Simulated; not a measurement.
# λ, α²F and ρ(T) of NiPt in the L11 ordering

How good a conductor is NiPt in the L11 ordering when only phonons scatter, and how much computing does the answer need?

Main program and level: unnamed code; DFT LDA, scalar-relativistic, plane waves, PAW.

The structure was built from a prototype and need not be the compound's stable phase.

## Step 1: Set-up

Symmetry: R-3m, No. 166, trigonal system. The conventional cell has a = 2.638 Å, b = 2.638 Å, c = 12.924 Å, α = 90.00°, β = 90.00°, γ = 120.00°. Nearest to Ni lie 6 Ni at 2.64 Å and 6 Pt at 2.64 Å. Nearest to Pt lie 6 Ni at 2.64 Å and 6 Pt at 2.64 Å. Farther neighbours are not listed.

## Step 2: Relaxing cell and atoms

Lattice constant and positions set the bands and the force constants, so the cell is relaxed first.

File input.yaml:

```yaml
crystal:
  lattice:
    - [3.73072, 1.86536, 1.86536]
    - [1.86536, 3.73072, 1.86536]
    - [1.86536, 1.86536, 3.73072]
  atoms:
    - { symbol: Ni, position: [0.0, 0.0, 0.0], spin: 0.85 }
    - { symbol: Pt, position: [0.5, 0.5, 0.5], spin: 0.22 }
kpoints:
  mp_grid: { grid: [15, 15, 15] }
hamiltonian:
  xc: lda
scf:
  occupations: { method: gaussian, width: 0.1 }
output:
  forces: true
  stress: true
  eigenvalues: true
  populations: true
  write_density: true
  write_potential: true
  elf: true
  volumetric_format: npy
magnetization:
  spin_polarized: true
relax:
  adjacent_minimum: "off"
  f_tol: 0.005
  max_steps: 80
  cell: { stress_tol: 0.05 }
```

Launch:

```
$ dft run input.yaml --threads 4 --pin off --max-ram 8192MiB --backend cpu --events-out ev --progress --plain --runs-dir out
```

Numbers of over 12 decimals in the logs are rounded to 6 here.

Log:

```text
basis.fft_grid_basis auto: the FFT boxes are laid along the combinations [[1, -1, 0], [0, 1, 0], [0, -1, 1]] of the cell's own vectors, 2.638, 4.569 and 2.638 Å long. The dense box has 18×32×18 points. Along the cell's own vectors, as sized, it would have 32×32×32, 3.16 times as many. Of the 12 symmetry operations that the crystal satisfies within crystal.symmetry.tolerance (time reversal apart; of a slab, those that [...]
Engine: dft, aarch64-unknown-linux-gnu
Pseudopotentials: kind: paw
Pseudopotential: Ni, paw, valence charge 18, recommended cutoff 420 eV (normal), Ni.paw
Pseudopotential: Pt, paw, valence charge 18, recommended cutoff 420 eV (normal), Pt.paw
Functional definition: SPW92
  exchange = slater_x
  correlation = pw_c
Crystal: 2 atoms, lattice volume = 25.963 Å³
Basis set: ecut = 420 eV, 525 PW (Γ), FFT grids on a1−a2, a2, −a2+a3
Bands: 23, of which v1, the nominal top of the filled ones, is band 18 counted from 1 (17 counted from 0)
Symmetry: 12 space group operations
Space group: R-3m (ITA 166), of the structure as read, at distance tolerance 3.0e-5 Å
Magnetic group: BNS 166.97 (UNI 1327), of the structure as read, at distance tolerance 3.0e-5 Å
k-points: 344 of 3375
Non-local potential: Ni, projectors of the file, l = 0: 3, l = 1: 2, l = 2: 3, l = 3: 1
Non-local potential: Pt, projectors of the file, l = 0: 3, l = 1: 2, l = 2: 2, l = 3: 1
PAW form: soft (Blöchl's): semilocal exchange-correlation on the pseudo side does not see the compensation charge
PAW frozen core: Ni, regenerated for the run's functional, and the local potential with it (the file was generated under x = pbe(κ = 0.804, μ = 0.219515), c = pbe(β = 0.066725))
PAW frozen core: Pt, regenerated for the run's functional, and the local potential with it (the file was generated under x = pbe(κ = 0.804, μ = 0.219515), c = pbe(β = 0.066725))
PAW one-centre angular grid: Ni, 590 points (default); XC on 64 Gauss nodes
PAW one-centre angular grid: Pt, 590 points (default); XC on 64 Gauss nodes
Initial density: superposition of atomic densities (chi_scale 0.1, normalization cell)
Starting moments: Σ|m| = 1.07 μB on 2 of 2 sites
Initial wavefunctions: pseudopotential atomic-orbital guess
Functional: x = slater, c = lda
SCF iter   1: F=—  HF=-18017.353336 eV  |F-HF|=—  |Δ(HF+E_count)|=         —  Δρ=4.93e-2 (↑4.60e-2 ↓4.93e-2)  dr2=3.26e0  dr2_m=2.31e-2  M=0.946 μB ∫|m|=0.992 μB  β_m=0.30  ethr=3.10e-3  ⟨swp⟩=4.8  Hψ=58810  notcnv=0
Mixer restart at iter 1: flushing history
preconditioner: auto → none  [metal: Δε(μ)=0.005 eV  Ē_g=10.216 eV  σ=0.100 eV  W_gap=0.03  n_scr=8 (ndim 8)  ℏωp=32.6 eV  f_vac=0.000  D(μ)=2.97/eV (n_scr^D=36)  sad-step TF]
SCF iter   2: F=—  HF=-18017.688987 eV  |F-HF|=—  |Δ(HF+E_count)|=   3.36e-1  Δρ=3.96e-2 (↑3.67e-2 ↓3.96e-2)  dr2=2.46e0  dr2_m=7.57e-3  M=0.908 μB ∫|m|=0.961 μB  β_m=0.43  ethr=3.10e-3  ⟨swp⟩=2.0  Hψ=24100  notcnv=0  defer=299
SCF iter   3: F=—  HF=-18019.243082 eV  |F-HF|=—  |Δ(HF+E_count)|=    1.55e0  Δρ=9.61e-2 (↑6.57e-2 ↓9.61e-2)  dr2=5.85e0  dr2_m=6.71e-2  M=1.080 μB ∫|m|=1.126 μB  β_m=0.41  ethr=3.10e-3  ⟨swp⟩=3.9  Hψ=36922  notcnv=0  defer=301  recentre
SCF iter   4: F=—  HF=-18018.332392 eV  |F-HF|=—  |Δ(HF+E_count)|=   9.11e-1  Δρ=1.03e-2 (↑9.70e-3 ↓1.03e-2)  dr2=7.30e-2  dr2_m=7.68e-4  M=0.912 μB ∫|m|=0.977 μB  β_m=0.47  ethr=3.10e-3  ⟨swp⟩=2.6  Hψ=29303  notcnv=0  defer=254
SCF iter   5: F=—  HF=-18018.357806 eV  |F-HF|=—  |Δ(HF+E_count)|=         —  Δρ=3.50e-3 (↑3.50e-3 ↓3.40e-3)  dr2=7.15e-3  dr2_m=3.38e-4  M=0.932 μB ∫|m|=0.999 μB  β_m=0.47  ethr=2.03e-4  ⟨swp⟩=1.9  Hψ=22752  notcnv=0  defer=263
Mixer restart at iter 5: flushing history
SCF iter   6: F=—  HF=-18018.378953 eV  |F-HF|=—  |Δ(HF+E_count)|=   2.11e-2  Δρ=3.91e-3 (↑1.88e-3 ↓3.91e-3)  dr2=6.54e-3  dr2_m=6.33e-4  M=0.946 μB ∫|m|=1.015 μB  β_m=0.40  ethr=1.99e-5  ⟨swp⟩=2.1  Hψ=27047  notcnv=0  defer=291
SCF iter   7: F=—  HF=-18018.376561 eV  |F-HF|=—  |Δ(HF+E_count)|=   2.39e-3  Δρ=5.16e-3 (↑1.69e-3 ↓5.16e-3)  dr2=1.01e-2  dr2_m=8.56e-4  M=0.914 μB ∫|m|=0.983 μB  β_m=0.28  ethr=1.82e-5  ⟨swp⟩=2.1  Hψ=23523  notcnv=0  defer=282
SCF iter   8: F=—  HF=-18018.382693 eV  |F-HF|=—  |Δ(HF+E_count)|=   6.13e-3  Δρ=2.98e-3 (↑4.88e-4 ↓2.98e-3)  dr2=2.15e-3  dr2_m=5.37e-4  M=0.915 μB ∫|m|=0.985 μB  β_m=0.34  ethr=1.82e-5  ⟨swp⟩=1.1  Hψ=21125  notcnv=0  defer=287
SCF iter   9: F=—  HF=-18018.384776 eV  |F-HF|=—  |Δ(HF+E_count)|=   2.08e-3  Δρ=4.27e-4 (↑3.64e-4 ↓4.27e-4)  dr2=2.97e-5  dr2_m=2.51e-5  M=0.918 μB ∫|m|=0.987 μB  β_m=0.51  ethr=5.97e-6  ⟨swp⟩=2.0  Hψ=19259  notcnv=0  defer=288
SCF iter  10: F=—  HF=-18018.385690 eV  |F-HF|=—  |Δ(HF+E_count)|=   9.15e-4  Δρ=1.86e-4 (↑8.68e-5 ↓1.86e-4)  dr2=1.07e-5  dr2_m=1.00e-6  M=0.912 μB ∫|m|=0.982 μB  β_m=0.41  ethr=8.26e-8  ⟨swp⟩=2.1  Hψ=26672  notcnv=0  defer=288
SCF iter  11: F=—  HF=-18018.385710 eV  |F-HF|=—  |Δ(HF+E_count)|=   1.94e-5  Δρ=5.73e-5 (↑2.16e-5 ↓5.73e-5)  dr2=3.36e-7  dr2_m=2.93e-7  M=0.912 μB ∫|m|=0.981 μB  β_m=0.60  ethr=2.98e-8  ⟨swp⟩=2.1  Hψ=21815  notcnv=0  defer=288
SCF iter  12: F=—  HF=-18018.385712 eV  |F-HF|=—  |Δ(HF+E_count)|=   2.10e-6  Δρ=3.70e-5 (↑7.93e-6 ↓3.70e-5)  dr2=3.29e-7  dr2_m=6.40e-8  M=0.912 μB ∫|m|=0.981 μB  β_m=0.70  ethr=9.32e-10  ⟨swp⟩=2.1  Hψ=21730  notcnv=0  defer=288
SCF iter  13: F=—  HF=-18018.385712 eV  |F-HF|=—  |Δ(HF+E_count)|=   5.05e-7  Δρ=5.73e-6 (↑1.26e-6 ↓5.73e-6)  dr2=6.52e-9  dr2_m=2.16e-9  M=0.911 μB ∫|m|=0.981 μB  β_m=0.80  ethr=9.15e-10  ⟨swp⟩=2.1  Hψ=25238  notcnv=0  defer=288
SCF iter  14: F=-18018.385712 eV  HF=-18018.385712 eV  |F-HF|=1.41e-9  |Δ(HF+E_count)|=   2.75e-9  Δρ=2.02e-6 (↑5.54e-7 ↓2.02e-6)  dr2=1.50e-9  dr2_m=2.57e-10  M=0.911 μB ∫|m|=0.981 μB  ethr=1.81e-11  ⟨swp⟩=7.3  Hψ=88513  notcnv=0
the search or the solves at the SCF's close seem to have found levels that the self-consistency loop had missed (the run counts 2). By its estimate they hold under 1e-12 electrons; where the run keeps them, the occupations were computed again with them
SCF 1 converged in 14 iterations: F = -18018.385712 eV  dr2 = 1.50e-9
  greatest PAW one-centre occupation: 1.002 electrons in one spin orbital (limit 2), on the Ni atom at site 0 (counted from 0), in its partial waves of l = 1
relax step   1: F+E_penalty+E_count = -18018.38571219 eV  Δ(F+E_penalty+E_count) = +0.000e0 eV  max|allowed force component| = 3.450e-28 eV/Å  Δτ_max = 0.0000 Å  P = -5.014 GPa  Ω = 25.963 Å³  (14 SCF iters, dr2 threshold 1.00e-7 eV, accepted)
Crystal: 2 atoms, lattice volume = 25.277 Å³
[...]
SCF iter   8: F=—  HF=-18018.425548 eV  |F-HF|=—  |Δ(HF+E_count)|=   7.03e-8  Δρ=7.42e-6 (↑2.72e-6 ↓7.42e-6)  dr2=1.36e-8  dr2_m=4.72e-9  M=0.895 μB ∫|m|=0.956 μB  β_m=0.93  ethr=5.07e-11  ⟨swp⟩=2.1  Hψ=27090  notcnv=0
SCF iter   9: F=-18018.425548 eV  HF=-18018.425548 eV  |F-HF|=4.55e-8  |Δ(HF+E_count)|=   8.55e-9  Δρ=9.09e-6 (↑3.78e-6 ↓9.09e-6)  dr2=4.89e-8  dr2_m=4.39e-9  M=0.895 μB ∫|m|=0.956 μB  ethr=3.78e-11  ⟨swp⟩=6.0  Hψ=101417  notcnv=0
SCF 3 converged in 9 iterations: F = -18018.425548 eV  dr2 = 4.89e-8
relax step   3: F+E_penalty+E_count = -18018.42554832 eV  Δ(F+E_penalty+E_count) = -2.100e-3 eV  max|allowed force component| = 4.376e-28 eV/Å  Δτ_max = 0.0000 Å  P = -0.664 GPa  Ω = 25.423 Å³  energy of the carried Pulay correction = +2.037e-4 eV  (9 SCF iters, dr2 threshold 2.00e-7 eV, accepted)
[...]
relax step   4: F+E_penalty+E_count = -18018.42596532 eV  Δ(F+E_penalty+E_count) = -4.170e-4 eV  max|allowed force component| = 2.945e-28 eV/Å  Δτ_max = 0.0000 Å  P = +0.001 GPa  Ω = 25.363 Å³  energy of the carried Pulay correction = +2.335e-4 eV  (9 SCF iters, dr2 threshold 2.00e-7 eV, accepted)
Initial wavefunctions: pseudopotential atomic-orbital guess (no wavefunctions were taken with the density)
iter 1 solved again at ethr=1.95e-8 eV; its pass at ethr=3.10e-3 eV (dr2=7.01e-6 eV) is discarded
SCF iter   1: F=—  HF=-18018.425750 eV  |F-HF|=—  |Δ(HF+E_count)|=         —  Δρ=5.58e-5 (↑4.02e-5 ↓5.58e-5)  dr2=5.32e-7  dr2_m=3.43e-8  M=0.891 μB ∫|m|=0.953 μB  β_m=0.65  ethr=1.95e-8  ⟨swp⟩=3.1  Hψ=108600  notcnv=0
preconditioner: auto → none  [metal: Δε(μ)=0.002 eV  Ē_g=10.756 eV  σ=0.100 eV  W_gap=0.01  n_scr=2 (ndim 8)  ℏωp=33.0 eV  f_vac=0.000  D(μ)=3.41/eV (n_scr^D=48)]
SCF iter   2: F=—  HF=-18018.425756 eV  |F-HF|=—  |Δ(HF+E_count)|=   6.41e-6  Δρ=4.66e-5 (↑4.50e-5 ↓4.66e-5)  dr2=1.28e-6  dr2_m=2.11e-9  M=0.891 μB ∫|m|=0.953 μB  β_m=0.30  ethr=1.48e-9  ⟨swp⟩=2.0  Hψ=28501  notcnv=0
SCF iter   3: F=—  HF=-18018.425756 eV  |F-HF|=—  |Δ(HF+E_count)|=   3.47e-7  Δρ=1.91e-5 (↑1.71e-5 ↓1.91e-5)  dr2=3.61e-8  dr2_m=7.48e-9  M=0.891 μB ∫|m|=0.953 μB  β_m=0.39  ethr=1.48e-9  ⟨swp⟩=2.0  Hψ=27015  notcnv=0
SCF iter   4: F=—  HF=-18018.425756 eV  |F-HF|=—  |Δ(HF+E_count)|=   1.17e-7  Δρ=5.78e-6 (↑5.40e-6 ↓5.78e-6)  dr2=6.51e-9  dr2_m=1.81e-9  M=0.891 μB ∫|m|=0.953 μB  β_m=0.43  ethr=1.00e-10  ⟨swp⟩=2.3  Hψ=21874  notcnv=0
SCF iter   5: F=—  HF=-18018.425756 eV  |F-HF|=—  |Δ(HF+E_count)|=   3.82e-8  Δρ=4.45e-6 (↑2.06e-6 ↓4.45e-6)  dr2=4.01e-9  dr2_m=1.05e-9  M=0.891 μB ∫|m|=0.953 μB  β_m=0.64  ethr=1.81e-11  ⟨swp⟩=2.1  Hψ=20089  notcnv=0
SCF iter   6: F=—  HF=-18018.425756 eV  |F-HF|=—  |Δ(HF+E_count)|=   2.48e-8  Δρ=4.18e-6 (↑8.52e-7 ↓4.18e-6)  dr2=2.90e-9  dr2_m=1.18e-9  M=0.891 μB ∫|m|=0.953 μB  β_m=0.82  ethr=1.12e-11  ⟨swp⟩=2.0  Hψ=22039  notcnv=0
SCF iter   7: F=—  HF=-18018.425756 eV  |F-HF|=—  |Δ(HF+E_count)|=   9.73e-9  Δρ=1.02e-6 (↑4.97e-7 ↓1.02e-6)  dr2=2.15e-10  dr2_m=8.71e-11  M=0.891 μB ∫|m|=0.953 μB  β_m=0.74  ethr=8.06e-12  ⟨swp⟩=2.0  Hψ=28510  notcnv=0
SCF iter   8: F=—  HF=-18018.425756 eV  |F-HF|=—  |Δ(HF+E_count)|=  1.24e-10  Δρ=3.10e-7 (↑1.21e-7 ↓3.10e-7)  dr2=5.55e-11  dr2_m=5.36e-12  M=0.891 μB ∫|m|=0.953 μB  β_m=0.72  ethr=1.00e-12  ⟨swp⟩=2.0  Hψ=22826  notcnv=0
SCF iter   9: F=—  HF=-18018.425756 eV  |F-HF|=—  |Δ(HF+E_count)|=  5.82e-11  Δρ=1.87e-7 (↑7.89e-8 ↓1.87e-7)  dr2=1.97e-11  dr2_m=1.66e-12  M=0.891 μB ∫|m|=0.953 μB  β_m=0.86  ethr=1.00e-12  ⟨swp⟩=1.0  Hψ=15825  notcnv=0
SCF iter  10: F=—  HF=-18018.425756 eV  |F-HF|=—  |Δ(HF+E_count)|=  1.82e-11  Δρ=3.99e-8 (↑2.94e-8 ↓3.99e-8)  dr2=1.89e-12  dr2_m=4.13e-14  M=0.891 μB ∫|m|=0.953 μB  β_m=0.93  ethr=1.00e-12  ⟨swp⟩=1.0  Hψ=15831  notcnv=0
SCF iter  11: F=-18018.425756 eV  HF=-18018.425756 eV  |F-HF|=3.64e-12  |Δ(HF+E_count)|=  3.64e-12  Δρ=4.51e-8 (↑3.87e-8 ↓4.51e-8)  dr2=1.13e-12  dr2_m=9.26e-15  M=0.891 μB ∫|m|=0.953 μB  ethr=1.00e-12  ⟨swp⟩=3.9  Hψ=63004  notcnv=0
SCF 5 converged in 11 iterations: F = -18018.425756 eV  dr2 = 1.13e-12
relax step   5: F+E_penalty+E_count = -18018.42575615 eV  Δ(F+E_penalty+E_count) = +2.092e-4 eV  max|allowed force component| = 2.356e-28 eV/Å  Δτ_max = 0.0000 Å  P = +0.004 GPa  Ω = 25.363 Å³  stress off target by 3.48e-2 GPa  SCF on the basis re-selected at this cell (its energy is not comparable with the rows above)  (11 SCF iters)
basis re-selected at this cell: Δ(F+E_penalty+E_count) = +2.092e-4 eV, ΔP = +0.002 GPa vs the last step (what re-selecting the basis moved, of the pressure what is left beyond the Pulay correction that the steps carried, after the strain that the cell walked since its last selection, with what the two solves' SCF thresholds leave and, on support functions, any second-order correction that the steps lacked; it is no measure of the basis error at this ecutwfc). The dense FFT grid was sized anew with the basis: this SCF ran on 18×30×18 points, the steps before it on 18×32×18, so part of this shift can come from that change (see relax.cell in the input reference). [rest of the remark cut]
SCF converged after 11 iterations
Magnetization: 0.8914 μB (18.4457 up, 17.5543 down)
Absolute magnetization: 0.9534 μB (∫|ρ↑−ρ↓|, with the PAW one-centre terms)
Spin contamination: 0.0131 ħ² per cell (⟨S²⟩ above its minimum at these occupations)
Per-site moments (μB) at R_I (Å): [(0.710045, 1.063390), (0.205588, 1.063390)]
Free energy (F): -18018.425756 eV
Harris-Foulkes:  -18018.425756 eV  (|F-HF|=3.64e-12)
Internal energy: -18018.408716 eV  (E = F + TS)
E sigma→0 (E₀):  -18018.417236 eV
Entropy (-TS):   -0.017040 eV (-8.520 meV/atom)
Fermi energy:    21.558584 eV
--- Per-component energies (eV) ---
  E_band       = -386.602698
  E_kinetic    = 923.771727
  E_local      = -4930.025957  (includes V_loc(G=0)·N_el)
  E_nonlocal   = 847.646223
  E_hartree    = 2004.915963
  E_xc         = -345.996727
  E_vxc        = -413.558262  (∫ρ·V_xc dr)
  E_paw        = -10742.789162  (= ΣΔE_a)
  E_vpaw       = -824.269016  (= ΣTr[D̂ρ^β])
  E_aug_tail   = 0.000569  (compensation charges beyond the density's cutoff)
  E_ewald      = -5776.829342
  E_core_change = 0.897990  (= ΣΔE_core)
  E_smearing   = -0.017040  (= −TS)
  E_closure    = -0.000000  (closes the sum)
  Σ components = -18018.425756   (vs F -18018.425756, Δ=0.00e0)
--- Forces (eV/Å), atoms counted from 1 ---
  atom   1  Ni     0.00000000     0.00000000    -0.00000000
  atom   2  Pt     0.00000000     0.00000000    -0.00000000
  max |Σ_I F_I| component: 6.06e-28 eV/Å
--- Stress (GPa, compression-positive) ---
        0.003559       0.015620       0.015620
        0.015620       0.003559       0.015620
        0.015620       0.015620       0.003559
  P = ⅓ Tr σ = 0.0036 GPa (0.036 kbar)
--- Band table (eV; the first three rows and the last of 688) ---
  k-point 0 ↑: bands = [... 14 lower, 19.0757, 20.2307, 20.2307, 21.3430, 21.3430, 21.4314, 28.3576, 36.7859, ... 1 higher]
  k-point 1 ↑: bands = [... 14 lower, 19.1086, 20.1818, 20.2497, 20.3420, 21.2947, 22.6285, 28.3881, 37.0687, ... 1 higher]
  k-point 2 ↑: bands = [... 14 lower, 19.1918, 19.6305, 20.0663, 20.3104, 21.1602, 23.9217, 28.5277, 37.2407, ... 1 higher]
  k-point 343 ↓: bands = [... 14 lower, 20.1059, 20.1966, 20.2880, 20.3886, 20.9205, 21.0526, 35.1444, 37.6359, ... 1 higher]
--- Relaxed structure (4 steps of the walk, 4 accepted, 1 SCFs on fresh bases) ---
  F+E_penalty+E_count = -18018.42575615 eV   max|allowed force component| = 2.356e-28 eV/Å   (the final SCF, on the basis selected at the relaxed cell)
  cell:  # Å, volume = 25.3626 Å³
    - [3.644802, 1.764534, 1.764534]
    - [1.764534, 3.644802, 1.764534]
    - [1.764534, 1.764534, 3.644802]
  atoms:
    - { symbol: Ni, position: [0, 0, 0] }
    - { symbol: Pt, position: [0.500000, 0.500000, 0.500000] }
--- Löwdin populations: 2 sites ---
  site symbol       q [e]    m [muB]
     0     Ni     17.6817     0.6856
     1     Pt     17.9408     0.2326
  spilling = 0.010487 (of n_electrons = 36.000000)
```

Run time: 45 s. Hardware: 4 threads of Arm Neoverse V2, shared host; peak memory 0.61 GiB.

The steps of the relaxation:

| step | energy less that of the first step (eV) | largest force component (eV/Å) | pressure (GPa) | volume (Å³) |
| --- | --- | --- | --- | --- |
| 1 | 0.0000 | 0.0000 | -5.01 | 25.96 |
| 2 | -0.0377 | 0.0000 | 1.08 | 25.28 |
| 3 | -0.0398 | 0.0000 | -0.66 | 25.42 |
| 4 | -0.0403 | 0.0000 | 0.00 | 25.36 |
| 5* | -0.0400 | 0.0000 | 0.00 | 25.36 |

Relaxation steps marked * repeat the geometry before them on a plane-wave basis chosen anew for their cell, so energy and pressure can jump there.

The run keeps the 12 symmetry operations that it works with, so distortions that break them were not tested.

| conventional cell, symmetrised | before | after | change |
| --- | --- | --- | --- |
| a (Å) | 2.638 | 2.659 | +0.8 % |
| b (Å) | 2.638 | 2.659 | +0.8 % |
| c (Å) | 12.924 | 12.426 | -3.9 % |
| volume (Å³/atom) | 12.98 | 12.68 | -2.3 % |

The relaxed structure:

```xyz
2
Lattice="3.6448 1.7645 1.7645 1.7645 3.6448 1.7645 1.7645 1.7645 3.6448" Properties=species:S:1:pos:R:3 pbc="T T T"
Ni    0.0000    0.0000    0.0000
Pt    3.5869    3.5869    3.5869
```

Numbers from this step:

* magnetization: 0.8914 μB
* absolute magnetization: 0.9534 μB
* site moments: 0.7100, 0.2056 μB
* pressure: 0.003559 GPa
* volume per atom: 12.68 Å³
* metallic on mesh: yes
* gap on the k-mesh: 0 eV

Spin density in the ac plane of the conventional cell at fractional y = 0.333, with atoms of Ni and Pt within 0.2 Å of it.

Values in e/Å³, 24 rows by 16 columns, each cell a mean:
```
0.0 0.0 0.0 0.0 0.0 0.0 0.0 0.0 0.0 0.0 0.0 0.0 0.0 0.0 0.0 0.0
0.0 0.0 0.0 0.0 0.0 0.0 0.0 0.0 0.0 0.0 0.0 0.0 0.0 0.0 0.0 0.0
0.0 0.0 0.0 0.0 0.0 0.0 0.0 0.0 0.0 0.1 0.1 0.1 0.1 0.1 0.0 0.0
0.0 0.0 0.0 0.0 0.0 0.0 0.0 0.1 0.1 0.1 0.1 0.1 0.1 0.1 0.1 0.0
0.0 0.0 0.0 0.0 0.0 0.0 0.0 0.0 0.1 0.1 0.1 0.1 0.1 0.1 0.1 0.0
0.0 0.0 0.0 0.0 0.0 0.0 0.0 0.0 0.0 0.0 0.1 0.1 0.0 0.0 0.0 0.0
0.0 0.0 0.0 0.0 0.0 0.0 0.0 0.0 0.0 0.0 0.0 0.0 0.0 0.0 0.0 0.0
0.0 0.0 0.0 0.0 0.0 0.0 0.0 0.0 0.0 0.0 0.0 0.0 0.0 0.0 0.0 0.0
0.0 0.0 0.0 0.0 0.0 0.0 0.0 0.0 0.0 0.0 0.0 0.0 0.0 0.0 0.0 0.0
0.0 0.0 0.0 0.0 0.0 0.0 0.0 0.0 0.0 0.0 0.0 0.0 0.0 0.0 0.0 0.0
0.0 0.0 0.0 0.0 0.0 0.0 0.0 0.0 0.0 0.0 0.0 0.0 0.0 0.0 0.0 0.0
0.0 0.0 0.0 0.0 0.0 0.0 0.0 0.0 0.0 0.0 0.0 0.0 0.0 0.0 0.0 0.0
0.0 0.0 0.0 0.0 0.0 0.0 0.0 0.0 0.0 0.0 0.0 0.0 0.0 0.0 0.0 0.0
0.0 0.0 0.0 0.0 0.0 0.0 0.0 0.0 0.0 0.0 0.0 0.0 0.0 0.0 0.0 0.0
0.0 0.0 0.0 0.0 0.0 0.0 0.0 0.0 0.0 0.1 0.1 0.2 0.1 0.1 0.0 0.0
0.0 0.0 0.0 0.0 0.0 0.0 0.0 0.1 0.4 1.0 1.7 1.8 1.2 0.5 0.2 0.1
0.0 0.0 0.0 0.0 0.0 0.0 0.0 0.1 0.2 0.6 1.0 1.1 0.7 0.3 0.1 0.0
0.0 0.0 0.0 0.0 0.0 0.0 0.0 0.0 0.0 0.0 0.0 0.0 0.0 0.0 0.0 0.0
0.0 0.0 0.0 0.0 0.0 0.0 0.0 0.0 0.0 0.0 0.0 0.0 0.0 0.0 0.0 0.0
0.0 0.0 0.0 0.0 0.0 0.0 0.0 0.0 0.0 0.0 0.0 0.0 0.0 0.0 0.0 0.0
0.0 0.0 0.0 0.0 0.0 0.0 0.0 0.0 0.0 0.0 0.0 0.0 0.0 0.0 0.0 0.0
0.0 0.0 0.0 0.0 0.0 0.0 0.0 0.0 0.0 0.0 0.0 0.0 0.0 0.0 0.0 0.0
0.0 0.0 0.0 0.0 0.0 0.0 0.0 0.0 0.0 0.0 0.0 0.0 0.0 0.0 0.0 0.0
0.0 0.0 0.1 0.1 0.0 0.0 0.0 0.0 0.0 0.0 0.0 0.0 0.0 0.0 0.0 0.0
```
Columns run along a (2.7 Å), rows up along c (12.4 Å), edges of the conventional cell, whose origin can differ from the input's. Atoms in or near the plane, at fractional coordinates: Ni at (0.67, 0.33), Pt at (0.67, 0.83).

(Continued in part 2 of 5.)

[Logs are printed without paths, hosts, clocks, repeated set-up lines and the standing remarks that a program may print on its own settings, such as how far it seeks lower states.]

[Hosts, paths, dates, database ids (printed as entryN), source tags and the programs' standing remarks are cut or masked in the printed files.]
